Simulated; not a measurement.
# WC (Qusongite, P-6m2): zone-centre modes under pressure

Aim: how do the optical modes of WC (Qusongite, P-6m2) move with volume?

Main program and level: unnamed code; DFT PBEsol, scalar-relativistic, plane waves, PAW; PAW set soft_1.

### 1. Starting point

The structure is hexagonal, space group P-6m2 (No. 187). The conventional cell has a = 2.907 Å, b = 2.907 Å, c = 2.837 Å, α = 90.00°, β = 90.00°, γ = 120.00°. C has 6 W at 2.20 Å nearest. Nearest to W lie 6 C at 2.20 Å. Farther neighbours are not listed.

Coordinates:

```cif
data_structure
_symmetry_space_group_name_H-M 'P-6m2'
_symmetry_Int_Tables_number 187
_cell_length_a 2.9065
_cell_length_b 2.9065
_cell_length_c 2.8366
_cell_angle_alpha 90.000
_cell_angle_beta 90.000
_cell_angle_gamma 120.000
_cell_volume 20.75
loop_
_atom_site_label
_atom_site_type_symbol
_atom_site_symmetry_multiplicity
_atom_site_Wyckoff_symbol
_atom_site_fract_x
_atom_site_fract_y
_atom_site_fract_z
_atom_site_occupancy
C1 C 1 f 0.66667 0.33333 0.50000 1
W1 W 1 a 0.00000 0.00000 0.00000 1
```

### 2. Bringing the structure to rest

Harmonic phonons are second derivatives at a point where the forces vanish, and they are wanted at zero stress, so atoms and cell are relaxed first.

input.yaml reads:

```yaml
crystal:
  lattice:
    - [2.9065, 0.0, 0.0]
    - [-1.45325, 2.5171028361, 0.0]
    - [0.0, 0.0, 2.8366]
  atoms:
    - { symbol: C, position: [0.66666667, 0.33333333, 0.5] }
    - { symbol: W, position: [0.0, 0.0, 0.0] }
kpoints:
  mp_grid: { grid: [18, 18, 14] }
hamiltonian:
  xc: pbesol
  pseudopotentials: { kind: paw, paw: { folder: soft_1 }, xc_functional: pbe }
scf:
  occupations: { method: gaussian, width: 0.1 }
output:
  forces: true
  stress: true
  eigenvalues: true
  write_density: true
  write_potential: true
  elf: true
  volumetric_format: npy
relax:
  adjacent_minimum: "off"
  f_tol: 0.005
  max_steps: 80
  cell: { stress_tol: 0.05 }
```

The run is started by

```bash
$ dft run input.yaml --threads 4 --pin off --max-ram 10240MiB --backend cpu --events-out ev --progress --plain --runs-dir out
```

Numbers of over 12 decimals in the logs are rounded to 6 here.

What it wrote:

```text
Engine: dft, aarch64-unknown-linux-gnu
Pseudopotentials: kind: paw
Pseudopotential: C, paw, valence charge 4, recommended cutoff 420 eV (normal), soft_1/C.paw
Pseudopotential: W, paw, valence charge 14, recommended cutoff 420 eV (normal), soft_1/W.paw
Functional definition: PBEsol
  exchange = pbesol_x
  correlation = pbesol_c
Crystal: 2 atoms, lattice volume = 20.752 Å³
Basis set: ecut = 420 eV, 405 PW (Γ), exchange–correlation on 40×40×40 points (8 copies of the dense FFT grid, shifted against one another)
Bands: 13, of which v1, the nominal top of the filled ones, is band 9 counted from 1 (8 counted from 0)
Symmetry: 12 space group operations
Space group: P-6m2 (ITA 187), of the structure as read, at distance tolerance 2.7e-5 Å
k-points: 296 of 4536 (time reversal used)
Non-local potential: C, projectors of the file, l = 0: 2, l = 1: 2, l = 2: 1
Non-local potential: W, projectors of the file, l = 0: 3, l = 1: 2, l = 2: 2, l = 3: 1
PAW form: soft (Blöchl's): semilocal exchange-correlation on the pseudo side does not see the compensation charge
PAW frozen core: C, regenerated for the run's functional, and the local potential with it (the file was generated under x = pbe(κ = 0.804, μ = 0.219515), c = pbe(β = 0.066725))
PAW frozen core: W, regenerated for the run's functional, and the local potential with it (the file was generated under x = pbe(κ = 0.804, μ = 0.219515), c = pbe(β = 0.066725))
PAW one-centre angular grid: C, 110 points (default); XC on 64 Gauss nodes
PAW one-centre angular grid: W, 590 points (default); XC on 64 Gauss nodes
Initial density: superposition of atomic densities (chi_scale 0.1, normalization cell, long waves kept (reshape's long-wave potential 0.00 eV rms))
Initial wavefunctions: pseudopotential atomic-orbital guess
Functional: x = pbesol(κ = 0.804, μ = 0.123457), c = pbesol(β = 0.046)
SCF iter   1: F=—  HF=-10505.933442 eV  |F-HF|=—  |Δ(HF+E_count)|=         —  Δρ=1.29e-1  dr2=4.67e0  ethr=3.10e-3  ⟨swp⟩=5.0  Hψ=18411  notcnv=0
preconditioner: auto → none  [metal: Δε(μ)=0.061 eV  Ē_g=10.786 eV  σ=0.100 eV  W_gap=0.33  n_scr=8 (ndim 8)  ℏωp=25.8 eV  f_vac=0.000  D(μ)=0.16/eV (n_scr^D=0)  sad-step TF]
SCF iter   2: F=—  HF=-10505.363202 eV  |F-HF|=—  |Δ(HF+E_count)|=   5.70e-1  Δρ=9.15e-2  dr2=2.42e0  ethr=3.10e-3  ⟨swp⟩=2.0  Hψ=7388  notcnv=0  defer=1
SCF iter   3: F=—  HF=-10504.748382 eV  |F-HF|=—  |Δ(HF+E_count)|=   6.15e-1  Δρ=9.20e-3  dr2=2.04e-2  ethr=3.10e-3  ⟨swp⟩=2.2  Hψ=6599  notcnv=0  defer=1
SCF iter   4: F=—  HF=-10504.745777 eV  |F-HF|=—  |Δ(HF+E_count)|=   2.61e-3  Δρ=9.55e-4  dr2=9.48e-5  ethr=1.13e-4  ⟨swp⟩=1.2  Hψ=6214  notcnv=0  defer=1
SCF iter   5: F=—  HF=-10504.745844 eV  |F-HF|=—  |Δ(HF+E_count)|=   6.68e-5  Δρ=1.62e-4  dr2=2.56e-6  ethr=5.27e-7  ⟨swp⟩=2.1  Hψ=5989  notcnv=0  defer=1
SCF iter   6: F=-10504.745844 eV  HF=-10504.745844 eV  |F-HF|=4.88e-8  |Δ(HF+E_count)|=   2.07e-7  Δρ=2.46e-5  dr2=8.90e-8  ethr=5.56e-10  ⟨swp⟩=10.1  Hψ=27382  notcnv=0
SCF 1 converged in 6 iterations: F = -10504.745844 eV  dr2 = 8.90e-8
  greatest PAW one-centre occupation: 0.999 electrons in one spin orbital (limit 2), on the W atom at site 1 (counted from 0), in its partial waves of l = 0
relax step   1: F+E_penalty+E_count = -10504.74584374 eV  Δ(F+E_penalty+E_count) = +0.000e0 eV  max|allowed force component| = 1.145e-16 eV/Å  Δτ_max = 0.0000 Å  P = -3.434 GPa  Ω = 20.752 Å³  (6 SCF iters, dr2 threshold 1.00e-7 eV, accepted)
Crystal: 2 atoms, lattice volume = 20.479 Å³
Initial density: handed on by an earlier stage of this run
Initial wavefunctions: those handed on with the density
iter 1 solved again at ethr=9.96e-6 eV; its pass at ethr=3.10e-3 eV (dr2=1.79e-3 eV) is discarded
SCF iter   1: F=—  HF=-10504.747897 eV  |F-HF|=—  |Δ(HF+E_count)|=         —  Δρ=2.68e-3  dr2=1.75e-3  ethr=9.96e-6  ⟨swp⟩=1.0  Hψ=20829  notcnv=0
preconditioner: auto → none  [metal: Δε(μ)=0.071 eV  Ē_g=10.238 eV  σ=0.100 eV  W_gap=0.38  n_scr=8 (ndim 8)  ℏωp=25.9 eV  f_vac=0.000  D(μ)=0.24/eV (n_scr^D=0)]
SCF iter   2: F=—  HF=-10504.747527 eV  |F-HF|=—  |Δ(HF+E_count)|=   3.70e-4  Δρ=1.04e-3  dr2=2.77e-4  ethr=9.70e-6  ⟨swp⟩=1.5  Hψ=4470  notcnv=0
SCF iter   3: F=—  HF=-10504.747462 eV  |F-HF|=—  |Δ(HF+E_count)|=   6.45e-5  Δρ=1.19e-4  dr2=2.02e-6  ethr=1.54e-6  ⟨swp⟩=2.0  Hψ=4714  notcnv=0
SCF iter   4: F=—  HF=-10504.747466 eV  |F-HF|=—  |Δ(HF+E_count)|=   3.48e-6  Δρ=1.91e-5  dr2=3.03e-8  ethr=1.12e-8  ⟨swp⟩=2.4  Hψ=5189  notcnv=0
iter 5 did not close the SCF: its close was put off for the readings that it lacked (scf_convergence_deferred on its scf_iter line)
SCF iter   5: F=-10504.747466 eV  HF=-10504.747466 eV  |F-HF|=1.00e-10  |Δ(HF+E_count)|=   6.34e-9  Δρ=2.10e-6  dr2=3.45e-10  ethr=1.68e-10  ⟨swp⟩=2.6  Hψ=6185  notcnv=0
SCF iter   6: F=-10504.747466 eV  HF=-10504.747466 eV  |F-HF|=1.09e-11  |Δ(HF+E_count)|=  9.09e-12  Δρ=4.57e-7  dr2=9.16e-12  ethr=1.92e-12  ⟨swp⟩=4.3  Hψ=17545  notcnv=0
SCF 2 converged in 6 iterations: F = -10504.747466 eV  dr2 = 9.16e-12
relax step   2: F+E_penalty+E_count = -10504.74746580 eV  Δ(F+E_penalty+E_count) = -1.622e-3 eV  max|allowed force component| = 9.252e-17 eV/Å  Δτ_max = 0.0000 Å  P = +1.921 GPa  Ω = 20.479 Å³  energy of the carried Pulay correction = +3.798e-4 eV  (6 SCF iters, dr2 threshold 2.00e-7 eV, accepted)
Crystal: 2 atoms, lattice volume = 20.578 Å³
iter 1 solved again at ethr=8.81e-7 eV; its pass at ethr=3.10e-3 eV (dr2=1.59e-4 eV) is discarded
SCF iter   1: F=—  HF=-10504.747945 eV  |F-HF|=—  |Δ(HF+E_count)|=         —  Δρ=8.70e-4  dr2=1.67e-4  ethr=8.81e-7  ⟨swp⟩=2.0  Hψ=23219  notcnv=0
preconditioner: auto → none  [metal: Δε(μ)=0.068 eV  Ē_g=10.187 eV  σ=0.100 eV  W_gap=0.37  n_scr=8 (ndim 8)  ℏωp=25.9 eV  f_vac=0.000  D(μ)=0.25/eV (n_scr^D=0)]
SCF iter   2: F=—  HF=-10504.747911 eV  |F-HF|=—  |Δ(HF+E_count)|=   3.42e-5  Δρ=3.29e-4  dr2=2.45e-5  ethr=8.81e-7  ⟨swp⟩=2.1  Hψ=4800  notcnv=0
SCF iter   3: F=—  HF=-10504.747905 eV  |F-HF|=—  |Δ(HF+E_count)|=   5.48e-6  Δρ=4.84e-5  dr2=3.77e-7  ethr=1.36e-7  ⟨swp⟩=2.1  Hψ=4719  notcnv=0
iter 4 did not close the SCF: its close was put off for the readings that it lacked (scf_convergence_deferred on its scf_iter line)
SCF iter   4: F=-10504.747905 eV  HF=-10504.747905 eV  |F-HF|=1.23e-9  |Δ(HF+E_count)|=   6.59e-8  Δρ=7.17e-6  dr2=5.14e-9  ethr=2.10e-9  ⟨swp⟩=2.2  Hψ=5069  notcnv=0
iter 5 did not close the SCF: its close was put off for the readings that it lacked (scf_convergence_deferred on its scf_iter line)
SCF iter   5: F=-10504.747905 eV  HF=-10504.747905 eV  |F-HF|=5.28e-11  |Δ(HF+E_count)|=  1.73e-10  Δρ=9.36e-7  dr2=1.04e-10  ethr=2.86e-11  ⟨swp⟩=2.5  Hψ=5981  notcnv=0
SCF iter   6: F=-10504.747905 eV  HF=-10504.747905 eV  |F-HF|=3.64e-12  |Δ(HF+E_count)|=  3.64e-12  Δρ=1.79e-7  dr2=2.08e-12  ethr=1.00e-12  ⟨swp⟩=4.2  Hψ=16717  notcnv=0
SCF 3 converged in 6 iterations: F = -10504.747905 eV  dr2 = 2.08e-12
relax step   3: F+E_penalty+E_count = -10504.74790535 eV  Δ(F+E_penalty+E_count) = -4.396e-4 eV  max|allowed force component| = 1.827e-16 eV/Å  Δτ_max = 0.0000 Å  P = +0.054 GPa  Ω = 20.578 Å³  energy of the carried Pulay correction = +2.435e-4 eV  (6 SCF iters, dr2 threshold 2.00e-7 eV, accepted)
[...]
relax step   4: F+E_penalty+E_count = -10504.74797593 eV  Δ(F+E_penalty+E_count) = -7.058e-5 eV  max|allowed force component| = 8.327e-17 eV/Å  Δτ_max = 0.0000 Å  P = -0.064 GPa  Ω = 20.581 Å³  energy of the carried Pulay correction = +2.392e-4 eV  (6 SCF iters, dr2 threshold 2.00e-7 eV, accepted)
[...]
relax step   5: F+E_penalty+E_count = -10504.74798157 eV  Δ(F+E_penalty+E_count) = -5.642e-6 eV  max|allowed force component| = 2.082e-16 eV/Å  Δτ_max = 0.0000 Å  P = -0.000 GPa  Ω = 20.578 Å³  energy of the carried Pulay correction = +2.433e-4 eV  (7 SCF iters, accepted)
Initial wavefunctions: pseudopotential atomic-orbital guess (no wavefunctions were taken with the density)
iter 1 solved again at ethr=3.05e-8 eV; its pass at ethr=3.10e-3 eV (dr2=5.50e-6 eV) is discarded
SCF iter   1: F=—  HF=-10504.747744 eV  |F-HF|=—  |Δ(HF+E_count)|=         —  Δρ=2.85e-5  dr2=2.44e-8  ethr=3.05e-8  ⟨swp⟩=3.0  Hψ=29498  notcnv=0
preconditioner: auto → none  [metal: Δε(μ)=0.071 eV  Ē_g=10.187 eV  σ=0.100 eV  W_gap=0.38  n_scr=8 (ndim 8)  ℏωp=25.9 eV  f_vac=0.000  D(μ)=0.25/eV (n_scr^D=0)]
SCF iter   2: F=—  HF=-10504.747748 eV  |F-HF|=—  |Δ(HF+E_count)|=   3.46e-6  Δρ=1.38e-5  dr2=4.69e-9  ethr=1.36e-10  ⟨swp⟩=2.1  Hψ=6137  notcnv=0
SCF iter   3: F=—  HF=-10504.747748 eV  |F-HF|=—  |Δ(HF+E_count)|=   5.35e-9  Δρ=1.21e-6  dr2=4.06e-11  ethr=2.61e-11  ⟨swp⟩=2.0  Hψ=6518  notcnv=0
iter 4 did not close the SCF: its close was put off for the readings that it lacked (scf_convergence_deferred on its scf_iter line)
SCF iter   4: F=-10504.747748 eV  HF=-10504.747748 eV  |F-HF|=3.64e-12  |Δ(HF+E_count)|=  5.82e-11  Δρ=8.91e-8  dr2=6.24e-13  ethr=1.00e-12  ⟨swp⟩=1.0  Hψ=3848  notcnv=0
iter 5 did not close the SCF: its close was put off for the readings that it lacked (scf_convergence_deferred on its scf_iter line)
SCF iter   5: F=-10504.747748 eV  HF=-10504.747748 eV  |F-HF|=9.09e-12  |Δ(HF+E_count)|=  1.82e-12  Δρ=1.24e-8  dr2=4.28e-14  ethr=1.00e-12  ⟨swp⟩=1.0  Hψ=3848  notcnv=0
iter 6 did not close the SCF: its close was put off for the readings that it lacked (scf_convergence_deferred on its scf_iter line)
SCF iter   6: F=-10504.747748 eV  HF=-10504.747748 eV  |F-HF|=3.64e-12  |Δ(HF+E_count)|=    0.00e0  Δρ=1.95e-9  dr2=6.78e-16  ethr=1.00e-12  ⟨swp⟩=1.0  Hψ=3848  notcnv=0
iter 7 did not close the SCF: its close was put off for the readings that it lacked (scf_convergence_deferred on its scf_iter line)
SCF iter   7: F=-10504.747748 eV  HF=-10504.747748 eV  |F-HF|=0.00e0  |Δ(HF+E_count)|=  1.82e-12  Δρ=9.65e-10  dr2=2.38e-16  ethr=1.00e-12  ⟨swp⟩=1.0  Hψ=3848  notcnv=0
SCF iter   8: F=-10504.747748 eV  HF=-10504.747748 eV  |F-HF|=5.46e-12  |Δ(HF+E_count)|=  3.64e-12  Δρ=2.37e-10  dr2=9.99e-18  ethr=1.00e-12  ⟨swp⟩=2.0  Hψ=10037  notcnv=0
SCF 6 converged in 8 iterations: F = -10504.747748 eV  dr2 = 9.99e-18
relax step   6: F+E_penalty+E_count = -10504.74774760 eV  Δ(F+E_penalty+E_count) = +2.340e-4 eV  max|allowed force component| = 1.712e-16 eV/Å  Δτ_max = 0.0000 Å  P = -0.012 GPa  Ω = 20.578 Å³  stress off target by 1.20e-2 GPa  SCF on the basis re-selected at this cell (its energy is not comparable with the rows above)  (8 SCF iters)
basis re-selected at this cell: Δ(F+E_penalty+E_count) = +2.340e-4 eV, ΔP = -0.012 GPa vs the last step (what re-selecting the basis moved, of the pressure what is left beyond the Pulay correction that the steps carried, after the strain that the cell walked since its last selection, with what the two solves' SCF thresholds leave and, on support functions, any second-order correction that the steps lacked; it is no m [...]
SCF converged after 8 iterations
Free energy (F): -10504.747748 eV
Harris-Foulkes:  -10504.747748 eV  (|F-HF|=5.46e-12)
Internal energy: -10504.746494 eV  (E = F + TS)
E sigma→0 (E₀):  -10504.747121 eV
Entropy (-TS):   -0.001253 eV (-0.627 meV/atom)
Fermi energy:    20.494002 eV
--- Per-component energies (eV) ---
  E_band       = -59.817116
  E_kinetic    = 509.816356
  E_local      = -597.766733  (includes V_loc(G=0)·N_el)
  E_nonlocal   = -0.107998
  E_hartree    = 245.358108
  E_xc         = -314.014945
  E_vxc        = -290.762624  (∫ρ·V_xc dr)
  E_paw        = -8546.956228  (= ΣΔE_a)
  E_vpaw       = -171.712498  (= ΣTr[D̂ρ^β])
  E_aug_tail   = 0.000165  (compensation charges beyond the density's cutoff)
  E_ewald      = -1801.318177
  E_core_change = 0.242958  (= ΣΔE_core)
  E_smearing   = -0.001253  (= −TS)
  E_closure    = 0.000000  (closes the sum)
  Σ components = -10504.747748   (vs F -10504.747748, Δ=0.00e0)
--- Forces (eV/Å), atoms counted from 1 ---
  atom   1  C      0.00000000     0.00000000     0.00000000
  atom   2  W     -0.00000000     0.00000000     0.00000000
  max |Σ_I F_I| component: 3.98e-16 eV/Å
--- Stress (GPa, compression-positive) ---
       -0.011981       0.000000      -0.000000
       -0.000000      -0.011981       0.000000
       -0.000000       0.000000      -0.011393
  P = ⅓ Tr σ = -0.0118 GPa (-0.118 kbar)
--- Band table (eV; the first three rows and the last of 296) ---
  k-point 0: bands = [... 5 lower, 16.1153, 17.1184, 17.1184, 20.6105, 23.7602, 23.7602, 26.1833, 26.1833]
  k-point 1: bands = [... 5 lower, 16.0590, 17.1760, 17.1760, 20.5876, 23.3108, 23.3108, 26.4550, 26.4550]
  k-point 2: bands = [... 5 lower, 15.8093, 17.3432, 17.3432, 20.6648, 22.4241, 22.4241, 26.7673, 26.7673]
  k-point 295: bands = [... 5 lower, 13.1814, 15.0620, 18.9125, 19.8371, 24.9562, 27.0020, 28.2032, 29.6785]
--- Relaxed structure (5 steps of the walk, 5 accepted, 1 SCFs on fresh bases) ---
  F+E_penalty+E_count = -10504.74774760 eV   max|allowed force component| = 1.712e-16 eV/Å   (the final SCF, on the basis selected at the relaxed cell)
  cell:  # Å, volume = 20.5778 Å³
    - [2.898613, -8.756623731262338e-19, 0]
    - [-1.449306, 2.510272, 0]
    - [0, 0, 2.828056]
  atoms:
    - { symbol: C, position: [0.666667, 0.333333, 0.5] }
    - { symbol: W, position: [1.8503717008154228e-17, -1.8503717008154225e-17, 0.0] }
```

Elapsed: 16 s, on 4 threads of Arm Neoverse V1, shared host; peak memory 0.43 GiB.

Relaxation path:

| step | energy less that of the first step (eV) | largest force component (eV/Å) | pressure (GPa) | volume (Å³) |
| --- | --- | --- | --- | --- |
| 1 | 0.0000 | 0.0000 | -3.43 | 20.75 |
| 2 | -0.0016 | 0.0000 | 1.92 | 20.48 |
| 3 | -0.0021 | 0.0000 | 0.05 | 20.58 |
| 4 | -0.0021 | 0.0000 | -0.06 | 20.58 |
| 5 | -0.0021 | 0.0000 | 0.00 | 20.58 |
| 6* | -0.0019 | 0.0000 | -0.01 | 20.58 |

Relaxation steps marked * repeat the geometry before them on a plane-wave basis chosen anew for their cell, so energy and pressure can jump there.

The run keeps the 12 symmetry operations that it works with, so distortions that break them were not tested.

| conventional cell, symmetrised | before | after | change |
| --- | --- | --- | --- |
| a (Å) | 2.907 | 2.899 | -0.3 % |
| b (Å) | 2.907 | 2.899 | -0.3 % |
| c (Å) | 2.837 | 2.828 | -0.3 % |
| volume (Å³/atom) | 10.38 | 10.29 | -0.8 % |

Final coordinates:

```
C W
1.0
     2.89861    0.00000    0.00000
    -1.44931    2.51027    0.00000
     0.00000    0.00000    2.82806
C W
1 1
Cartesian
  1.4493 0.8368 1.4140
  0.0000 0.0000 0.0000
```

This step gave:

| Property | Result |
| --- | --- |
| pressure | -0.01179 GPa |
| volume per atom | 10.29 Å³ |
| gap on the k-mesh | 0 eV |

Valence density in the ac plane at fractional y = 0.333, with atoms of C within 0.2 Å of it. It is the smooth field of the valence electrons, not physical close to the nuclei.

Values in e/Å³, 15 rows by 15 columns:
```
0.7 1.0 1.2 1.2 1.0 0.7 0.5 0.4 0.4 0.3 0.3 0.3 0.4 0.4 0.5
0.6 0.7 0.9 0.9 0.7 0.6 0.5 0.4 0.4 0.4 0.5 0.4 0.4 0.4 0.5
0.5 0.5 0.6 0.6 0.5 0.5 0.5 0.5 0.6 0.6 0.7 0.6 0.6 0.5 0.5
0.4 0.4 0.4 0.4 0.4 0.4 0.5 0.7 0.8 1.0 1.0 1.0 0.8 0.7 0.5
0.4 0.3 0.3 0.3 0.3 0.4 0.6 0.9 1.2 1.4 1.5 1.4 1.2 0.9 0.6
0.5 0.3 0.3 0.3 0.3 0.5 0.7 1.1 1.5 1.7 1.7 1.7 1.5 1.1 0.7
0.5 0.3 0.3 0.3 0.3 0.5 0.7 1.2 1.6 1.6 1.5 1.6 1.6 1.2 0.7
0.5 0.3 0.3 0.3 0.3 0.5 0.7 1.2 1.6 1.6 1.5 1.6 1.6 1.2 0.7
0.5 0.3 0.3 0.3 0.3 0.5 0.7 1.1 1.5 1.7 1.7 1.7 1.5 1.1 0.7
0.4 0.3 0.3 0.3 0.3 0.4 0.6 0.9 1.2 1.4 1.5 1.4 1.2 0.9 0.6
0.4 0.4 0.4 0.4 0.4 0.4 0.5 0.7 0.8 1.0 1.0 1.0 0.8 0.7 0.5
0.5 0.5 0.6 0.6 0.5 0.5 0.5 0.5 0.6 0.6 0.7 0.6 0.6 0.5 0.5
0.6 0.7 0.9 0.9 0.7 0.6 0.5 0.4 0.4 0.4 0.5 0.4 0.4 0.4 0.5
0.7 1.0 1.2 1.2 1.0 0.7 0.5 0.4 0.4 0.3 0.3 0.3 0.4 0.4 0.5
0.8 1.1 1.4 1.4 1.1 0.8 0.5 0.4 0.3 0.3 0.3 0.3 0.3 0.4 0.5
```
Columns run along a (2.9 Å), rows up along c (2.8 Å). Atoms in or near the plane, at fractional coordinates: C at (0.67, 0.50).

ELF in the ac plane at fractional y = 0.333, with atoms of C within 0.2 Å of it. It is the smooth field of the valence electrons, not physical close to the nuclei.

Ten even steps from '0' (0.01) to '9' (0.77):
```
345543223333322
234432235666532
222222368898863
311113689999986
521125899878998
742247998424899
742247995101599
742247995101599
742247998424899
521125899878998
311113689999986
222222368898863
234432235666532
345543223333322
356653222222222
```
Columns run along a (2.9 Å), rows up along c (2.8 Å). Atoms in or near the plane, at fractional coordinates: C at (0.67, 0.50).

Electrostatic potential energy in the ac plane at fractional y = 0.333, with atoms of C within 0.2 Å of it. With pseudopotentials it is smooth inside the atoms' cores, unlike the true potential.

Ten even steps from '0' (-38 eV) to '9' (21 eV):
```
765567899999998
766667899999998
877778999999999
988889998777899
999999986333689
999999963000369
999999851000158
999999851000158
999999963000369
999999986333689
988889998777899
877778999999999
766667899999998
765567899999998
655556899999998
```
Columns run along a (2.9 Å; values clipped at the 3rd and 97th percentile), rows up along c (2.8 Å). Atoms in or near the plane, at fractional coordinates: C at (0.67, 0.50).

In this step the volume went from 10.38 to 10.29 Å³/atom.

### 3. Tight relaxation

Phonons need small forces and stress, so the relaxation is finished with tight tolerances on 18×18×16 k points.

input.yaml reads:

```yaml
crystal:
  lattice:
    - [2.8986127345, 0.0, 0.0]
    - [-1.4493063673, 2.5102722638, 0.0]
    - [0.0, 0.0, 2.8280563976]
  atoms:
    - { symbol: C, position: [0.6666666667, 0.3333333333, 0.5] }
    - { symbol: W, position: [0.0, 0.0, 0.0] }
kpoints:
  mp_grid: { grid: [18, 18, 16] }
hamiltonian:
  xc: pbesol
  pseudopotentials: { kind: paw, paw: { folder: soft_1 }, xc_functional: pbe }
scf:
  occupations: { method: methfessel_paxton, width: 0.2 }
output:
  forces: true
  stress: true
  eigenvalues: true
relax:
  adjacent_minimum: "off"
  f_tol: 0.001
  max_steps: 60
  cell: { stress_tol: 0.01 }
```

What it wrote:

```text
[...]
Crystal: 2 atoms, lattice volume = 20.578 Å³
Basis set: ecut = 420 eV, 405 PW (Γ), exchange–correlation on 40×40×40 points (8 copies of the dense FFT grid, shifted against one another)
Bands: 13, of which v1, the nominal top of the filled ones, is band 9 counted from 1 (8 counted from 0)
Symmetry: 12 space group operations
[...]
k-points: 333 of 5184 (time reversal used)
[...]
k-point 332: bands = [... 5 lower, 13.1814, 15.0623, 18.9128, 19.8366, 24.9554, 27.0016, 28.2028, 29.6778]
--- Relaxed structure (3 steps of the walk, 2 accepted, 1 SCFs on fresh bases) ---
[...]
cell:  # Å, volume = 20.5779 Å³
    - [2.898596, 2.8867274288467473e-11, 0]
    - [-1.449298, 2.510257, 0]
    - [0.0, 0, 2.828097]
  atoms:
    - { symbol: C, position: [0.666667, 0.333333, 0.500000] }
    - { symbol: W, position: [-3.700743415524895e-17, 0, 0] }
[key lines of the parts left out:]
SCF converged after 4 iterations
Free energy (F): -10504.746435 eV
Fermi energy:    20.493507 eV
P = ⅓ Tr σ = -0.0001 GPa (-0.001 kbar)
```

The job ended after 11 s (4 threads; peak memory 0.45 GiB).

Little changed from the start: no atom moved by 0.005 Å and no cell edge by 0.1 %.

Numbers from this step:

```
pressure : -1.35e-4 GPa
```

The forces vanish by symmetry and the pressure is 0.000 GPa, within the tolerances set. The cell now holds 10.29 Å³/atom.

(Part 1 of 2 ends here.)

[Logs are printed without paths, hosts, clocks, repeated set-up lines and the standing remarks that a program may print on its own settings, such as how far it seeks lower states.]

[Hosts, paths, dates, database ids (printed as entryN), source tags and the programs' standing remarks are cut or masked in the printed files.]
